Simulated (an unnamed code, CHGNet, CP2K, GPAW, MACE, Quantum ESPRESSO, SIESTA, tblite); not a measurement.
# GPAW on Σ5 (001) twist boundary in Ge (77 atoms): settings against a plane-wave reference, part 2 of 2

Aim: run Σ5 (001) twist boundary in Ge (77 atoms) in GPAW and see how near its forces come to a plane-wave reference.

Program: GPAW 26.7.0; the method stands at each step. Banners, paths, timers and routine set-up lines are dropped from the logs unmarked, and long logs keep their key lines alone; longer cuts are marked.

So far. Step 3 (RPBE, LCAO dzp, h 0.2 Å): Against the first run (15 %), the force difference from the reference is 20 %; the model has changed, so this is no error of the program alone. Step 4 (PBE, LCAO sz(dzp), h 0.2 Å): Against the first run (15 %), the force difference from the reference is 56 %, with 308 basis functions against 1001: the smaller basis costs accuracy.

## (5) PBE, LCAO dzp, h 0.16 Å

Method: Kohn-Sham DFT, PBE, PAW, atomic orbitals (dzp).

run.py reads:

```python
import numpy as np
from ase.io import read
from gpaw import GPAW, FermiDirac

atoms = read("structure.xyz")
atoms.calc = GPAW(
    mode="lcao",
    basis="dzp",
    h=0.16,
    xc="PBE",
    kpts={"size": (1, 1, 1), "gamma": True},
    occupations=FermiDirac(0.05),
    maxiter=200,
    symmetry={"point_group": False},
    txt="gpaw.txt",
)
energy = atoms.get_potential_energy(force_consistent=True)
forces = atoms.get_forces()
print(f"energy {energy:.6f} eV")
print("forces (eV/A)")
for i, (a, f) in enumerate(zip(atoms, forces)):
    print(f"{i:4d} {a.symbol:2s} {f[0]:10.5f} {f[1]:10.5f} {f[2]:10.5f}")
print(f"Fermi level {atoms.calc.get_fermi_level():.4f} eV")
for k in range(len(atoms.calc.get_ibz_k_points())):
    for s in range(atoms.calc.get_number_of_spins()):
        e = atoms.calc.get_eigenvalues(kpt=k, spin=s)
        n = np.searchsorted(e, atoms.calc.get_fermi_level())
        print(f"k {k} spin {s} levels about the Fermi level:", np.round(e[max(n - 6, 0):n], 4).tolist(), "|", np.round(e[n:n + 6], 4).tolist())
```

structure.xyz reads:

```xyz
77
Lattice="8.94608 0.00000 0.00000 0.00000 8.94608 0.00000 0.00000 0.00000 22.56460" Properties=species:S:1:pos:R:3 pbc="T T T"
[... 77 atom lines left out: the same atoms as in the first run ...]
```

The run is started by

```console
OMP_NUM_THREADS=1 python run.py > output.txt
```

The program printed:

```text
energy -317.242845 eV
forces (eV/A)
   0 Ge    0.76182   -0.50050    0.10858
   1 Ge   -0.27478   -0.07532    0.35686
   2 Ge   -0.48074    1.08398   -0.75569
   3 Ge    0.21218   -0.22598    0.08671
   4 Ge   -0.24026   -0.08493   -0.14989
   5 Ge    0.26943    0.63292   -0.08972
   6 Ge   -0.15877    0.15915    0.63719
   7 Ge    0.20442   -0.06571   -0.53354
   8 Ge   -0.46959   -0.53746   -1.87487
   9 Ge    0.36586   -0.26892   -0.20143
  10 Ge    0.22598   -0.07492    0.08164
  11 Ge   -0.15408    0.17005    0.13787
  12 Ge   -0.08701   -0.25194    0.11504
  13 Ge    0.20352   -0.40636    0.20917
  14 Ge   -0.04417   -0.00974   -0.48162
  15 Ge   -0.18496   -0.14298    0.52550
  16 Ge    0.30635    0.17840   -0.27172
  17 Ge   -0.16742   -0.33326   -0.01829
  18 Ge   -0.02937   -0.13093    0.65227
  19 Ge    0.03084   -0.19012   -0.34407
  20 Ge   -0.37135    0.12497   -0.77049
  21 Ge    0.02573    0.26939    0.07423
  22 Ge    0.18466    0.74413    0.01395
  23 Ge    0.01582    0.07624   -0.09882
[...]
69 Ge   -0.87608    0.77098   -0.04749
  70 Ge   -0.09594   -0.56450    1.19044
  71 Ge   -0.26672   -0.01088   -0.35171
  72 Ge    0.11096    0.08382    0.20609
  73 Ge   -0.37729    0.84612    0.07580
  74 Ge    0.63139   -0.25500    0.95947
  75 Ge    0.12757   -1.12452   -0.14198
  76 Ge    0.44204    0.77387    1.41553
Fermi level 5.5482 eV
k 0 spin 0 levels about the Fermi level: [5.0543, 5.1404, 5.3246, 5.4209, 5.4574, 5.5282] | [5.5602, 5.6439, 5.6897, 5.8642, 6.0574, 6.0766]
```

gpaw.txt:

```text
Input parameters:
  mode=LCAO(),
  basis={'default': 'dzp'},
  h=0.16,
  kpts=MonkhorstPack(size=(1, 1, 1), gamma=True),
  maxiter=200,
  occupations=Occupations(name='fermi-dirac', width=0.05, fixmagmom=False),
  symmetry=Symmetry(point_group=False),
  xc=XC(name='PBE')
Unit cell  # Å
| periodic |        x |        y |         z |   lengths |    angles |
[... lines left out ...]
  Fermi-Dirac:
[... lines left out ...]
convergence criteria:
- Maximum [total energy] change in last 3 cyles: 0.0005 eV / valence electron
[... lines left out ...]
Converged in 20 steps
[... lines left out ...]
  Free energy:    -317.242845
  Extrapolated:   -317.107719
dipole moment: (125.431908, -34.240541, -249.733742)  # |e|*Ang
Fermi level: 5.548
Eigenvalues  # (at kpt = [0.000, 0.000, 0.000])
| band index |      eig [eV] | occ [0-2] |
|------------|---------------|-----------|
|          0 |        -7.243 |     2.000 |
|        ... |               |           |
|        146 |         4.801 |     2.000 |
|        147 |         4.919 |     2.000 |
[...]
|        161 |         6.243 |     0.000 |
|        ... |               |           |
|        188 |         8.046 |     0.000 |
Gap: 0.032 eV
Transition (v -> c):
  (s=0, k=0, n=153, [0.00, 0.00, 0.00]) -> (s=0, k=0, n=154, [0.00, 0.00, 0.00])
No difference between direct/indirect transitions
```

Compared with the plane-wave run:

```yaml
r_m_s_force_component: 0.4575 eV/Å
r_m_s_difference_of_force_components: 61.04 meV/Å
longest_difference_of_force_vectors: 287.2 meV/Å
force_difference_over_r_m_s_force: 15.02 %
slope_of_forces_against_the_reference_s: 1.122
correlation_of_force_components: 0.997
energy_less_the_same_level_run_s: -6.835 meV/atom
r_m_s_force_difference_from_the_same_level_run: 15.25 meV/Å
```

Against the first run (15 %), the force difference from the reference is 15 %: the change moves forces by 15 meV/Å r.m.s., so most of the difference comes from elsewhere.

## (6) Side by side

Differences are against the plane-wave reference, forces as r.m.s. over components; share is that over the reference's r.m.s. force, slope the least-squares factor from reference forces to these. Total energies of different programs have different zeros and aren't compared.

```tsv
run	Δ force, r.m.s. (meV/Å)	share (%)	slope	cores
reference	-	-	-	4
GPAW PBE, LCAO dzp, h 0.2 Å	60.8	14.9	1.121	1
GPAW RPBE, LCAO dzp, h 0.2 Å	83.1	20.4	1.168	1
GPAW PBE, LCAO sz(dzp), h 0.2 Å (coarse)	226	55.5	1.427	1
GPAW PBE, LCAO dzp, h 0.16 Å	61.0	15.0	1.122	1
```

Rows marked coarse were listed beforehand as settings not expected to be converged; some can still land near the reference.

Symmetry, cutoffs, thresholds, outputs and thread counts weren't matched or tuned between programs.

Within one program, basis, potentials and functional, energies share a zero. Each run against its twin at the usual cutoff or grid and solver:

```tsv
run	twin	Δ energy (meV/atom)	Δ force, r.m.s. (meV/Å)
GPAW PBE, LCAO dzp, h 0.16 Å	LCAO dzp, h 0.2 Å	-6.84	15.3
```

## (7) Summary of results

```
nearest in forces : a tie at 15 % of 2 runs: GPAW PBE, LCAO dzp, h 0.2 Å; GPAW PBE, LCAO dzp, h 0.16 Å
```

**Reading.** The PBE runs in local orbitals, coarse settings apart, differ by 15 % in each run; basis, grid and potentials can all enter. Rows with another functional or a dispersion term differ by 20 % (GPAW RPBE, LCAO dzp, h 0.2 Å), which mixes the change of model with differences of basis and potentials. Runs with settings chosen to be coarse differ by 56 % (GPAW PBE, LCAO sz(dzp), h 0.2 Å), their programs' other errors included. Of the electronic-structure runs, GPAW PBE, LCAO dzp, h 0.2 Å is among the nearest, at 15 %. GPAW PBE, LCAO sz(dzp), h 0.2 Å stiffens the forces by a factor of 1.43 while following their directions (correlation 0.971); the slopes of the 4 GPAW runs lie between 1.12 and 1.43. The potentials hold different valence shells: 1078 electrons in the reference, 308 in GPAW; this bears on differences. GPAW's setups keep the filled d shell of Ge in the core. The host structure and its lattice constant were typed by rule, without a check against the phase diagram. The reference's pressure of 5.3 GPa says that the cell would expand at this level of theory. The electronic-structure runs sample only Γ, in a cell whose shortest periodic width is 9 Å, which is coarse for a cell with partly filled levels.

[Also dropped from logs without a mark: logging warnings of Python, and SIESTA's first energy breakdown and zero terms.]

[Logs are printed without paths, hosts, clocks, repeated set-up lines and the standing remarks that a program may print on its own settings, such as how far it seeks lower states.]

[Hosts, paths, dates, database ids (printed as entryN), source tags and the programs' standing remarks are cut or masked in the printed files.]

[This study's Quantum ESPRESSO runs used version 7.5.]
